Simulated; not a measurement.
# F on Cu(110): change of the work function, part 2 of 4

Aim: the work function of Cu(110) at several coverages of F (hollow site), and the dipole that each adsorbate carries.

Plane-wave DFT, PBE, built-in PAW.

So far, work function, upper face (eV): step 2 (the clean slab) 4.43.

## Step 3: The covered slab, k-mesh 4×4×1, coverage 0.111 ML

System of this step: Cu36F (F/Cu(110)). The cell holds 37 atoms: 36 Cu and 1 F. Cell: a = 10.830 Å, b = 7.658 Å, c = 22.395 Å, α = 90.0°, β = 90.0°, γ = 90.0°. Vacuum lies along c.

The clean slab as it ended is repeated in the plane and the adsorbate is set on one face; the cell's size fixes the coverage, and the k-mesh shrinks with it to keep the sampling density about even. Adsorbate and upper layers relax, since the dipole depends on the height.

input.yaml

```yaml
crystal:
  lattice:
    - [10.83, 0.0, 0.0]
    - [0.0, 7.6579664403, 0.0]
    - [0.0, 0.0, 22.3950408427]
  atoms:
    - { symbol: Cu, position: [0.1666666667, 0.1666666667, 0.4018746857] }
    - { symbol: Cu, position: [0.0, 0.0, 0.4588662201] }
    - { symbol: Cu, position: [0.1666666667, 0.1666666667, 0.5192531577] }
    - { symbol: Cu, position: [0.0, 0.0, 0.5713336686] }
    - { symbol: Cu, position: [0.1666666667, 0.5, 0.4018746857] }
    - { symbol: Cu, position: [0.0, 0.3333333333, 0.4588662201] }
    - { symbol: Cu, position: [0.1666666667, 0.5, 0.5192531577] }
    - { symbol: Cu, position: [0.0, 0.3333333333, 0.5713336686] }
    - { symbol: Cu, position: [0.1666666667, 0.8333333333, 0.4018746857] }
    - { symbol: Cu, position: [0.0, 0.6666666667, 0.4588662201] }
    - { symbol: Cu, position: [0.1666666667, 0.8333333333, 0.5192531577] }
    - { symbol: Cu, position: [0.0, 0.6666666667, 0.5713336686] }
    - { symbol: Cu, position: [0.5, 0.1666666667, 0.4018746857] }
    - { symbol: Cu, position: [0.3333333333, 0.0, 0.4588662201] }
    - { symbol: Cu, position: [0.5, 0.1666666667, 0.5192531577] }
    - { symbol: Cu, position: [0.3333333333, 0.0, 0.5713336686] }
    - { symbol: Cu, position: [0.5, 0.5, 0.4018746857] }
    - { symbol: Cu, position: [0.3333333333, 0.3333333333, 0.4588662201] }
    - { symbol: Cu, position: [0.5, 0.5, 0.5192531577] }
    - { symbol: Cu, position: [0.3333333333, 0.3333333333, 0.5713336686] }
    - { symbol: Cu, position: [0.5, 0.8333333333, 0.4018746857] }
    - { symbol: Cu, position: [0.3333333333, 0.6666666667, 0.4588662201] }
    - { symbol: Cu, position: [0.5, 0.8333333333, 0.5192531577] }
    - { symbol: Cu, position: [0.3333333333, 0.6666666667, 0.5713336686] }
    - { symbol: Cu, position: [0.8333333333, 0.1666666667, 0.4018746857] }
    - { symbol: Cu, position: [0.6666666667, 0.0, 0.4588662201] }
    - { symbol: Cu, position: [0.8333333333, 0.1666666667, 0.5192531577] }
    - { symbol: Cu, position: [0.6666666667, 0.0, 0.5713336686] }
    - { symbol: Cu, position: [0.8333333333, 0.5, 0.4018746857] }
    - { symbol: Cu, position: [0.6666666667, 0.3333333333, 0.4588662201] }
    - { symbol: Cu, position: [0.8333333333, 0.5, 0.5192531577] }
    - { symbol: Cu, position: [0.6666666667, 0.3333333333, 0.5713336686] }
    - { symbol: Cu, position: [0.8333333333, 0.8333333333, 0.4018746857] }
    - { symbol: Cu, position: [0.6666666667, 0.6666666667, 0.4588662201] }
    - { symbol: Cu, position: [0.8333333333, 0.8333333333, 0.5192531577] }
    - { symbol: Cu, position: [0.6666666667, 0.6666666667, 0.5713336686] }
    - { symbol: F, position: [0.1666666667, 0.1666666667, 0.5981253143] }
kpoints:
  mp_grid: { grid: [4, 4, 1] }
hamiltonian:
  xc: pbe
scf:
  occupations: { method: fermi_dirac, width: 0.1 }
  convergence: { dr2_threshold: 1.0e-08 }
efield:
  axis: 3
  dipole_correction: true
  ramp_position: 0.97
  ramp_width: 0.06
relax:
  f_tol: 0.02
  max_steps: 60
  constraints:
    - { sites: [0, 1, 4, 5, 8, 9, 12, 13, 16, 17, 20, 21, 24, 25, 28, 29, 32, 33] }
output:
  write_potential: true
  write_density: true
  volumetric_format: npy
```

The run is started by

```sh
> dft run input.yaml --threads 4 --pin off --max-ram 16384MiB --backend cpu --events-out ev --progress --plain --runs-dir out
```

Numbers of over 12 decimals in the logs are rounded to 6 here.

The program printed:

```text
[...]
Crystal: 37 atoms, lattice volume = 1857.350 Å³
Basis set: ecut = 420 eV, 36319 PW (Γ), exchange–correlation on 150×108×300 points (8 copies of the dense FFT grid, shifted against one another)
Bands: 415, of which v1, the nominal top of the filled ones, is band 346 counted from 1 (345 counted from 0)
Symmetry: 4 space group operations
[...]
k-points: 9 of 16
[...]
SCF iter   1: F=—  HF=-239297.165577 eV  |F-HF|=—  |Δ(HF+E_count)|=         —  Δρ=2.14e-3  dr2=3.71e-1  ethr=1.77e-3  p=0.052 e·Å  D=5.02e-3 V/Å  ΔV_dip=-0.11 eV  dr2_dipole=2.53e-3  V_vac-E_F(+/−)=4.21/4.32 eV  ⟨swp⟩=12.0  Hψ=19597  notcnv=0  defer=92
[...]
SCF iter  13: F=-239297.151947 eV  HF=-239297.151947 eV  |F-HF|=6.94e-8  |Δ(HF+E_count)|=   1.51e-7  Δρ=7.86e-7  dr2=7.09e-9  ethr=1.45e-12  p=0.004 e·Å  D=3.94e-4 V/Å  ΔV_dip=-0.01 eV  dr2_dipole=1.71e-11  V_vac-E_F(+/−)=4.42/4.43 eV  ⟨swp⟩=9.1  Hψ=23618  notcnv=0
SCF 1 converged in 13 iterations: F = -239297.151947 eV  dr2 = 7.09e-9
[...]
relax step   1: F+E_penalty+E_count = -239297.15194683 eV  Δ(F+E_penalty+E_count) = +0.000e0 eV  max|allowed force component| = 4.639e0 eV/Å  Δτ_max = 0.0000 Å  (13 SCF iters, accepted)
[...]
SCF iter  11: F=-239297.529708 eV  HF=-239297.529708 eV  |F-HF|=2.53e-7  |Δ(HF+E_count)|=   4.99e-7  Δρ=7.19e-7  dr2=8.59e-9  ethr=1.45e-12  p=-0.016 e·Å  D=-1.60e-3 V/Å  ΔV_dip=0.04 eV  dr2_dipole=1.53e-10  V_vac-E_F(+/−)=4.46/4.42 eV  ⟨swp⟩=8.7  Hψ=23730  notcnv=0
SCF 2 converged in 11 iterations: F = -239297.529708 eV  dr2 = 8.59e-9
relax step   2: F+E_penalty+E_count = -239297.52970821 eV  Δ(F+E_penalty+E_count) = -3.778e-1 eV  max|allowed force component| = 2.907e0 eV/Å  Δτ_max = 0.0895 Å  (11 SCF iters, accepted)
SCF iter   1: F=—  HF=-239297.899701 eV  |F-HF|=—  |Δ(HF+E_count)|=         —  Δρ=2.31e-3  dr2=1.38e-1  ethr=2.08e-4  p=-0.016 e·Å  D=-1.60e-3 V/Å  ΔV_dip=0.04 eV  dr2_dipole=7.45e-3  V_vac-E_F(+/−)=4.47/4.43 eV  ⟨swp⟩=6.0  Hψ=10949  notcnv=0  defer=344
[...]
SCF iter  13: F=-239297.859696 eV  HF=-239297.859696 eV  |F-HF|=3.46e-8  |Δ(HF+E_count)|=   1.05e-8  Δρ=4.08e-7  dr2=3.04e-9  ethr=1.45e-12  p=-0.064 e·Å  D=-6.25e-3 V/Å  ΔV_dip=0.14 eV  dr2_dipole=9.71e-11  V_vac-E_F(+/−)=4.55/4.41 eV  ⟨swp⟩=6.1  Hψ=22197  notcnv=0
SCF 3 converged in 13 iterations: F = -239297.859696 eV  dr2 = 3.04e-9
relax step   3: F+E_penalty+E_count = -239297.85969598 eV  Δ(F+E_penalty+E_count) = -3.300e-1 eV  max|allowed force component| = 1.002e0 eV/Å  Δτ_max = 0.1698 Å  (13 SCF iters, accepted)
[...]
relax step   4: F+E_penalty+E_count = -239298.00644700 eV  Δ(F+E_penalty+E_count) = -1.468e-1 eV  max|allowed force component| = 1.348e-1 eV/Å  Δτ_max = 0.1586 Å  (13 SCF iters, accepted)
[...]
relax step   5: F+E_penalty+E_count = -239298.00500305 eV  Δ(F+E_penalty+E_count) = +1.444e-3 eV  max|allowed force component| = 1.997e-1 eV/Å  Δτ_max = 0.1323 Å  (11 SCF iters, rejected (line search))
SCF iter   1: F=—  HF=-239298.017048 eV  |F-HF|=—  |Δ(HF+E_count)|=         —  Δρ=8.65e-4  dr2=1.64e-2  ethr=2.35e-5  p=-0.147 e·Å  D=-1.43e-2 V/Å  ΔV_dip=0.32 eV  dr2_dipole=1.49e-3  V_vac-E_F(+/−)=4.71/4.39 eV  ⟨swp⟩=6.0  Hψ=11505  notcnv=0  defer=70
[...]
SCF iter  10: F=-239298.011886 eV  HF=-239298.011886 eV  |F-HF|=9.08e-8  |Δ(HF+E_count)|=   6.42e-8  Δρ=5.88e-7  dr2=6.05e-9  ethr=1.45e-12  p=-0.120 e·Å  D=-1.17e-2 V/Å  ΔV_dip=0.26 eV  dr2_dipole=1.62e-11  V_vac-E_F(+/−)=4.65/4.39 eV  ⟨swp⟩=7.1  Hψ=23704  notcnv=0
SCF 6 converged in 10 iterations: F = -239298.011886 eV  dr2 = 6.05e-9
[...]
relax step   6: F+E_penalty+E_count = -239298.01188578 eV  Δ(F+E_penalty+E_count) = -5.439e-3 eV  max|allowed force component| = 1.906e-2 eV/Å  Δτ_max = 0.0541 Å  (10 SCF iters, accepted)
NSCF: frozen V_eff on 9 k-points
[...]
SCF converged after 10 iterations
Free energy (F): -239298.011886 eV
[...]
Internal energy: -239297.576072 eV  (E = F + TS)
E sigma→0 (E₀):  -239297.793979 eV
Entropy (-TS):   -0.435814 eV (-11.779 meV/atom)
Fermi energy:    0.446423 eV
Dipole field:    D = -0.011696 V/Å  (p = -0.120056 e·Å, saw-weighted, corrected)
Work function:   Φ+ = 4.6548 eV   Φ− = 4.3928 eV
[...]
--- Forces (eV/Å), atoms counted from 1 ---
  atom   1  Cu     0.00000000     0.00000000     0.13748847
  atom   2  Cu    -0.11222897    -0.05201391    -0.36143719
  atom   3  Cu     0.00000000     0.00000000    -0.00354487
  atom   4  Cu     0.00570960     0.00278291    -0.00587444
  atom   5  Cu     0.00000000    -0.00642222     0.32814435
  atom   6  Cu    -0.11222897     0.05201391    -0.36143719
  atom   7  Cu     0.00000000    -0.01905869     0.00177345
  atom   8  Cu     0.00570960    -0.00278291    -0.00587444
  atom   9  Cu     0.00000000     0.00642222     0.32814435
  atom  10  Cu    -0.10765975     0.00000000    -0.46890206
  atom  11  Cu     0.00000000     0.01905869     0.00177345
  atom  12  Cu    -0.00842411     0.00000000     0.00861559
  atom  13  Cu     0.00053107     0.00000000     0.41613218
  atom  14  Cu     0.11222897    -0.05201391    -0.36143719
  atom  15  Cu    -0.00498801     0.00000000     0.00697882
  atom  16  Cu    -0.00570960     0.00278291    -0.00587444
  atom  17  Cu     0.02609614     0.00386941     0.42817406
  atom  18  Cu     0.11222897     0.05201391    -0.36143719
  atom  19  Cu    -0.00439621    -0.00476146     0.00222431
  atom  20  Cu    -0.00570960    -0.00278291    -0.00587444
  atom  21  Cu     0.02609614    -0.00386941     0.42817406
  atom  22  Cu     0.10765975     0.00000000    -0.46890206
  atom  23  Cu    -0.00439621     0.00476146     0.00222431
  atom  24  Cu     0.00842411     0.00000000     0.00861559
  atom  25  Cu    -0.00053107     0.00000000     0.41613218
  atom  26  Cu     0.00000000     0.00652179    -0.33617975
  atom  27  Cu     0.00498801     0.00000000     0.00697882
  atom  28  Cu     0.00000000     0.00349064     0.00537306
  atom  29  Cu    -0.02609614     0.00386941     0.42817406
  atom  30  Cu     0.00000000    -0.00652179    -0.33617975
  atom  31  Cu     0.00439621    -0.00476146     0.00222431
  atom  32  Cu     0.00000000    -0.00349064     0.00537306
  atom  33  Cu    -0.02609614    -0.00386941     0.42817406
  atom  34  Cu     0.00000000     0.00000000    -0.33774859
  atom  35  Cu     0.00439621     0.00476146     0.00222431
  atom  36  Cu     0.00000000     0.00000000     0.01184323
  atom  37  F      0.00000000     0.00000000     0.01569860
  max |Σ_I F_I| component: 4.49e-5 eV/Å
--- Band table (eV; the first three rows and the last of 9) ---
  k-point 0: bands = [... 342 lower, -0.3208, -0.2430, -0.0801, 0.5816, 0.6092, 0.6369, 0.6462, 0.7983, ... 65 higher]
  k-point 1: bands = [... 342 lower, -0.1045, -0.0298, -0.0233, 0.0640, 0.3132, 1.0139, 1.0484, 1.1531, ... 65 higher]
  k-point 2: bands = [... 342 lower, 0.4775, 0.5098, 0.5215, 0.5342, 0.5668, 0.6756, 0.9251, 0.9262, ... 65 higher]
  k-point 8: bands = [... 342 lower, 0.5801, 0.5966, 0.6353, 0.6621, 0.6807, 0.6878, 0.7326, 0.7787, ... 65 higher]
--- Relaxed structure (6 steps of the walk, 5 accepted, 0 SCFs on fresh bases) ---
  F+E_penalty+E_count = -239298.01188578 eV   max|allowed force component| = 1.906e-2 eV/Å
  atoms:
    - { symbol: Cu, position: [0.166667, 0.166667, 0.4018746857] }
    - { symbol: Cu, position: [1.6666659794015235e-11, 1.6666659794015235e-11, 0.458866] }
    - { symbol: Cu, position: [0.166667, 0.166667, 0.512613] }
    - { symbol: Cu, position: [0.0059029, -0.00114661, 0.572591] }
    - { symbol: Cu, position: [0.166667, 0.500000, 0.4018746857] }
    - { symbol: Cu, position: [1.6666659794015235e-11, 0.333333, 0.458866] }
    - { symbol: Cu, position: [0.166667, 0.501729, 0.516576] }
    - { symbol: Cu, position: [0.0059029, 0.334480, 0.572591] }
    - { symbol: Cu, position: [0.166667, 0.833333, 0.4018746857] }
    - { symbol: Cu, position: [1.6666659794015235e-11, 0.666667, 0.458866] }
    - { symbol: Cu, position: [0.166667, 0.831604, 0.516576] }
    - { symbol: Cu, position: [0.00359939, 0.666667, 0.571090] }
    - { symbol: Cu, position: [0.500000, 0.166667, 0.4018746857] }
    - { symbol: Cu, position: [0.333333, 1.6666659794015235e-11, 0.458866] }
    - { symbol: Cu, position: [0.497165, 0.166667, 0.520176] }
    - { symbol: Cu, position: [0.327430, -0.00114661, 0.572591] }
    - { symbol: Cu, position: [0.500000, 0.500000, 0.4018746857] }
    - { symbol: Cu, position: [0.333333, 0.333333, 0.458866] }
    - { symbol: Cu, position: [0.497348, 0.498546, 0.520336] }
    - { symbol: Cu, position: [0.327430, 0.334480, 0.572591] }
    - { symbol: Cu, position: [0.500000, 0.833333, 0.4018746857] }
    - { symbol: Cu, position: [0.333333, 0.666667, 0.458866] }
    - { symbol: Cu, position: [0.497348, 0.834787, 0.520336] }
    - { symbol: Cu, position: [0.329734, 0.666667, 0.571090] }
    - { symbol: Cu, position: [0.833333, 0.166667, 0.4018746857] }
    - { symbol: Cu, position: [0.666667, 1.6666659794015235e-11, 0.458866] }
    - { symbol: Cu, position: [0.836169, 0.166667, 0.520176] }
    - { symbol: Cu, position: [0.666667, 0.000325739, 0.570617] }
    - { symbol: Cu, position: [0.833333, 0.500000, 0.4018746857] }
    - { symbol: Cu, position: [0.666667, 0.333333, 0.458866] }
    - { symbol: Cu, position: [0.835985, 0.498546, 0.520336] }
    - { symbol: Cu, position: [0.666667, 0.333008, 0.570617] }
    - { symbol: Cu, position: [0.833333, 0.833333, 0.4018746857] }
    - { symbol: Cu, position: [0.666667, 0.666667, 0.458866] }
    - { symbol: Cu, position: [0.835985, 0.834787, 0.520336] }
    - { symbol: Cu, position: [0.666667, 0.666667, 0.570035] }
    - { symbol: F, position: [0.166667, 0.166667, 0.619154] }
```

The job ended after 49 min (4 threads of Arm Neoverse V1, shared host; peak memory 13 GiB).

This run has no spin polarisation although its electron count is odd.

Relaxation path:

| step | energy less that of the first step (eV) | largest force component (eV/Å) |
| --- | --- | --- |
| 1 | 0.0000 | 4.6388 |
| 2 | -0.3778 | 2.9071 |
| 3 | -0.7077 | 1.0021 |
| 4 | -0.8545 | 0.1348 |
| 5 | -0.8531 | 0.1997 |
| 6 | -0.8599 | 0.0191 |

Relaxation step 5 was tried and not accepted.

The run keeps the 4 symmetry operations that it works with, so distortions that break them were not tested.

The atoms that moved most (Å):

| atom | dx | dy | dz | length |
| --- | --- | --- | --- | --- |
| F37 | 0.000 | 0.000 | 0.471 | 0.471 |
| Cu3 | 0.000 | 0.000 | -0.149 | 0.149 |
| Cu20 | -0.064 | 0.009 | 0.028 | 0.070 |
| Cu16 | -0.064 | -0.009 | 0.028 | 0.070 |
| Cu8 | 0.064 | 0.009 | 0.028 | 0.070 |
| Cu4 | 0.064 | -0.009 | 0.028 | 0.070 |
| Cu7 | 0.000 | 0.013 | -0.060 | 0.061 |
| Cu11 | 0.000 | -0.013 | -0.060 | 0.061 |

Final coordinates:

```xyz
37
Lattice="10.8300 0.0000 0.0000 0.0000 7.6580 0.0000 0.0000 0.0000 22.3950" Properties=species:S:1:pos:R:3
Cu    1.8050    1.2763    9.0000
Cu    0.0000    0.0000   10.2763
Cu    1.8050    1.2763   11.4800
Cu    0.0639   -0.0088   12.8232
Cu    1.8050    3.8290    9.0000
Cu    0.0000    2.5527   10.2763
Cu    1.8050    3.8422   11.5687
Cu    0.0639    2.5614   12.8232
Cu    1.8050    6.3816    9.0000
Cu    0.0000    5.1053   10.2763
Cu    1.8050    6.3684   11.5687
Cu    0.0390    5.1053   12.7896
Cu    5.4150    1.2763    9.0000
Cu    3.6100    0.0000   10.2763
Cu    5.3843    1.2763   11.6494
Cu    3.5461   -0.0088   12.8232
Cu    5.4150    3.8290    9.0000
Cu    3.6100    2.5527   10.2763
Cu    5.3863    3.8179   11.6530
Cu    3.5461    2.5614   12.8232
Cu    5.4150    6.3816    9.0000
Cu    3.6100    5.1053   10.2763
Cu    5.3863    6.3928   11.6530
Cu    3.5710    5.1053   12.7896
Cu    9.0250    1.2763    9.0000
Cu    7.2200    0.0000   10.2763
Cu    9.0557    1.2763   11.6494
Cu    7.2200    0.0025   12.7790
Cu    9.0250    3.8290    9.0000
Cu    7.2200    2.5527   10.2763
Cu    9.0537    3.8179   11.6530
Cu    7.2200    2.5502   12.7790
Cu    9.0250    6.3816    9.0000
Cu    7.2200    5.1053   10.2763
Cu    9.0537    6.3928   11.6530
Cu    7.2200    5.1053   12.7660
F     1.8050    1.2763   13.8660
```

This step gave:

* energy at zero smearing: -239297.7940 eV
* work function, upper face: 4.655 eV
* work function, lower face: 4.393 eV
* dipole along the normal: -0.1201 e·Å
* step between the vacuum levels: 0.2620 eV

Running mean over 1.276 Å of the planar mean; the ramp of the sawtooth is left out. The electron's electrostatic potential energy less the Fermi level by z:

| z (Å) | electron's electrostatic potential energy less the Fermi level (eV) |
| --- | --- |
| 3.0 | 4.39 |
| 3.5 | 4.39 |
| 4.0 | 4.39 |
| 4.5 | 4.39 |
| 5.0 | 4.39 |
| 5.5 | 4.39 |
| 6.0 | 4.37 |
| 6.5 | 4.32 |
| 7.0 | 4.14 |
| 7.5 | 3.51 |
| 8.0 | 0.928 |
| 8.5 | -3.85 |
| 9.0 | -7.52 |
| 9.5 | -8.51 |
| 10.0 | -8.68 |
| 10.5 | -8.45 |
| 11.0 | -8.31 |
| 11.5 | -8.76 |
| 12.0 | -9.48 |
| 12.5 | -9.15 |
| 13.0 | -6.82 |
| 13.5 | -2.28 |
| 14.0 | 1.96 |
| 14.5 | 3.79 |
| 15.0 | 4.44 |
| 15.5 | 4.60 |
| 16.0 | 4.64 |
| 16.5 | 4.65 |
| 17.0 | 4.65 |
| 17.5 | 4.65 |
| 18.0 | 4.65 |
| 18.5 | 4.65 |
| 19.0 | 4.65 |

The relaxation took 6 steps and lowered the energy by 0.86 eV; the largest force on the free atoms ends at 0.019 eV/Å.

The covered face has 4.65 eV, +0.22 eV against the clean one; the bare back face has moved by -0.03 eV, a measure of how thin the slab is.

(Continued in part 3 of 4.)

[Logs are printed without paths, hosts, clocks, repeated set-up lines and the standing remarks that a program may print on its own settings, such as how far it seeks lower states.]

[Hosts, paths, dates, database ids (printed as entryN), source tags and the programs' standing remarks are cut or masked in the printed files.]

[Maps of the electrostatic potential energy from the program leave out the sawtooth potential of an applied field or a dipole correction, so their vacuum need not be flat; planar profiles and work functions include it.]
